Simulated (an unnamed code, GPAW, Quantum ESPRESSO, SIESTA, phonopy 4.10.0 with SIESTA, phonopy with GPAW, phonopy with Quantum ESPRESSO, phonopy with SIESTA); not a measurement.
# Li3TeI (Pm-3m): modes at Γ in several programs, part 3 of 3

Wanted: relaxed cell and Γ modes of Li3TeI (Pm-3m), from more than one program.

Quantum ESPRESSO 7.5; DFT LDA, scalar-relativistic, plane waves, JTH PAW pseudopotentials (first level; the others are named where they enter).

So far, highest optical zone-centre mode (no LO-TO term) (cm⁻¹): step 5 (from forces to phonons, Quantum ESPRESSO LDA (own cell)) 499; step 8 (force constants by phonopy, GPAW LDA (own cell)) 499; step 11 (force constants by phonopy, GPAW LDA dzp) 526.

The structure was built from a prototype and need not be the compound's stable phase.

## Step 14: From forces to phonons, SIESTA PBEsol TZP

Level of this step: DFT PBEsol, numerical atomic orbitals (TZP), PseudoDojo norm-conserving pseudopotentials converted to PSML (phonopy 4.10.0 with SIESTA).

phonons.py

```python
import numpy as np
import phonopy

ph = phonopy.load('phonopy_disp.yaml', produce_fc=False, is_nac=False)
f = np.load('forces.npy')
ph.forces = f - f.mean(axis=1, keepdims=True)
ph.produce_force_constants()
ph.symmetrize_force_constants()
ph.run_qpoints([[0, 0, 0]])
print('THz', np.round(ph.qpoints.frequencies[0], 3))
ph.set_irreps([0, 0, 0], degeneracy_tolerance=0.05)
ph.show_irreps()
```

Run with:

```sh
> python phonons.py
```

The program printed:

```text
THz [-4.543 -4.543 -4.543 -4.427 -4.427 -4.427  0.     0.     0.     1.615
  1.615  1.615 15.974 15.974 15.974]

-------------------------------
  Irreducible representations
-------------------------------
q-point: [0. 0. 0.]
Point group: m-3m
Point group at q-point: m-3m

Original rotation matrices:

     1         2         3         4         5         6
 --------  --------  --------  --------  --------  --------
  1  0  0  -1  0  0   0 -1  0   0  1  0  -1  0  0   1  0  0
  0  1  0   0 -1  0   1  0  0  -1  0  0   0 -1  0   0  1  0
  0  0  1   0  0 -1   0  0  1   0  0 -1   0  0  1   0  0 -1

     7         8         9        10        11        12
 --------  --------  --------  --------  --------  --------
[...]
13        14        15        16        17        18
 --------  --------  --------  --------  --------  --------
[...]
37        38        39        40        41        42
[...]
43        44        45        46        47        48
[...]
Transformation matrix:

 1.000  0.000  0.000
 0.000  1.000  0.000
[...]
C2        sgd       C3        S6        C4        S4
[...]
C3        S6        C2        sgd       C3        S6
[...]
C4        S4        C3        S6        C4        S4
[...]
C3        S6        C2        sgd       C3        S6
 --------  --------  --------  --------  --------  --------
[...]
C2        sgd       C3        S6        C4        S4
 --------  --------  --------  --------  --------  --------
[...]
0  0 -1   0  0  1   0  0 -1   0  0  1   0  0 -1   0  0  1
  0 -1  0   0  1  0  -1  0  0   1  0  0   0  1  0   0 -1  0

Character table:

  1 (  -4.543): T1u
    ( 3,   0.0) ( 3, 180.0) ( 1,   0.0) ( 1, 180.0) ( 1, 180.0) ( 1,   0.0)
    ( 1,   0.0) ( 1, 180.0) ( 1, 180.0) ( 1,   0.0) ( 1, 180.0) ( 1,   0.0)
    ( 1, 180.0) ( 1,   0.0) ( 1, 180.0) ( 1,   0.0) ( 0,   0.0) ( 0,   0.0)
[...]
4 (  -4.427): T2u
[...]
7 (  -0.000): T1u
[...]
10 (   1.615): T1u
[...]
13 (  15.974): T1u
[...]
( 0,   0.0) ( 0,   0.0) ( 1, 180.0) ( 1,   0.0) ( 0,   0.0) ( 0,   0.0)
    ( 1, 180.0) ( 1,   0.0) ( 0,   0.0) ( 0,   0.0) ( 1,   0.0) ( 1, 180.0)
```

Numbers from this step:

```
highest optical zone-centre mode (no LO-TO term) : 532.8 cm⁻¹
lowest optical zone-centre mode                  : -151.6 cm⁻¹
```

No LO-TO term; unit eigenvectors of the mass-weighted matrix. Modes at Γ, with each element's share of the kinetic energy (negative means imaginary):

```csv
mode,frequency (cm⁻¹),symmetry,I %,Te %,Li %
1,-151.6,T1u,4,1,94
2,-151.6,T1u,4,1,94
3,-151.6,T1u,4,1,94
4,-147.7,T2u,0,0,100
5,-147.7,T2u,0,0,100
6,-147.7,T2u,0,0,100
7,0.0,T1u,46,46,8
8,0.0,T1u,46,46,8
9,0.0,T1u,46,46,8
10,53.9,T1u,50,48,3
11,53.9,T1u,50,48,3
12,53.9,T1u,50,48,3
13,532.8,T1u,0,5,95
14,532.8,T1u,0,5,95
15,532.8,T1u,0,5,95
```

The highest optical mode goes from 499 cm⁻¹ in the first level to 533 cm⁻¹ in the same cell, which was relaxed with LDA and not with PBEsol.

## Step 15: The two compared: Quantum ESPRESSO LDA JTH PAW 50 (own cell) and SIESTA PBEsol TZP

Modes are paired by rank here, not by symmetry.

Numbers from this step:

| Property | Result |
| --- | --- |
| root-mean-square difference | 17 cm⁻¹ |
| largest difference | 33.53 cm⁻¹ |

Mode numbers are those of the first run; the acoustic modes at Γ are left out. Frequencies side by side, by row:

| q (reciprocal lattice) | mode | Quantum ESPRESSO LDA JTH PAW 50 (own cell) (cm⁻¹) | SIESTA PBEsol TZP (cm⁻¹) |
| --- | --- | --- | --- |
| 0 0 0 | 1 | -153.2 | -151.6 |
| 0 0 0 | 2 | -153.2 | -151.6 |
| 0 0 0 | 3 | -153.2 | -151.6 |
| 0 0 0 | 4 | -153 | -147.7 |
| 0 0 0 | 5 | -153 | -147.7 |
| 0 0 0 | 6 | -153 | -147.7 |
| 0 0 0 | 10 | 53.47 | 53.87 |
| 0 0 0 | 11 | 53.47 | 53.87 |
| 0 0 0 | 12 | 53.47 | 53.87 |
| 0 0 0 | 13 | 499.3 | 532.8 |
| 0 0 0 | 14 | 499.3 | 532.8 |
| 0 0 0 | 15 | 499.3 | 532.8 |

The largest difference on the solved modes is 33.5 cm⁻¹, 6.7 % of the first level's highest frequency, between 499 and 533 cm⁻¹ as paired by rank.

## Step 16: All levels side by side

Results are set side by side.

Optical modes at the zone centre, no LO-TO term. Levels:

| level | volume (Å³/atom) | highest (cm⁻¹) | median (cm⁻¹) | lowest optical (cm⁻¹) | imaginary modes |
| --- | --- | --- | --- | --- | --- |
| Quantum ESPRESSO LDA JTH PAW 50 (own cell) | 27.03 | 499.3 | -49.8 | -153.2 | 6 |
| GPAW LDA 650 (own cell) | 27.18 | 499.4 | -48.8 | -152.3 | 6 |
| GPAW LDA dzp | 27.03 | 526.2 | -72.5 | -187.5 | 6 |
| SIESTA PBEsol TZP | 27.03 | 532.8 | -46.9 | -151.6 | 6 |

The highest mode spans 499.3 to 532.8 cm⁻¹ over the rows.

## Step 17: Summary of results

- space group after relaxation: Pm-3m
- highest and lowest optical mode, Quantum ESPRESSO LDA JTH PAW 50 (own cell): 499 and -153 cm⁻¹
- highest and lowest optical mode, GPAW LDA 650 (own cell): 499 and -152 cm⁻¹
- highest and lowest optical mode, GPAW LDA dzp: 526 and -188 cm⁻¹
- highest and lowest optical mode, SIESTA PBEsol TZP: 533 and -152 cm⁻¹
- highest optical zone-centre mode (no LO-TO term) (first level): 499.3 cm⁻¹

What this shows: With Quantum ESPRESSO LDA the optical modes of Li3TeI at the zone centre run from 153i to 499 cm⁻¹, so the structure is a saddle point at this level. Without the LO-TO term the highest polar mode is the transverse one. In the first level's cell, SIESTA PBEsol TZP misses Quantum ESPRESSO LDA JTH PAW 50 by 3.4 %, and GPAW LDA dzp, the farthest, misses it by 5.4 % of its highest frequency (root mean square). Each in its own relaxed cell, GPAW LDA 650 misses Quantum ESPRESSO LDA JTH PAW 50 by 0.19 % of its highest frequency (root mean square). Of the further levels GPAW LDA 650 (own cell) and SIESTA PBEsol TZP stand closest, 3.4 % apart by the same measure. Imaginary modes count as negative numbers here; near zero a small change of the force constants moves a frequency far, so these shares overstate differences in soft modes and another measure could rank the levels otherwise. The forces of GPAW LDA dzp don't sum to zero, a ripple of the grid, which takes part in the differences above. Where modes are paired by rank, a crossing of modes can hide larger changes than these shares show. Every level has imaginary modes at the zone centre, so this structure is a saddle point. No LO-TO term was added to the displaced-cell results, so polar modes near Γ lack their splitting. These are harmonic frequencies at zero temperature: anharmonic shifts and linewidths and thermal expansion are left out. Spin-orbit coupling is left out, which can matter for the heavy elements here. The unnamed code's run uses PAW files made for PBE under another functional. The structure is a hypothetical one, built on a prototype.

[Host names and launcher messages were left out of these logs when they were recorded.]

[Logs are printed without paths, hosts, clocks, repeated set-up lines and the standing remarks that a program may print on its own settings, such as how far it seeks lower states.]

[Hosts, paths, dates, database ids (printed as entryN), source tags and the programs' standing remarks are cut or masked in the printed files.]
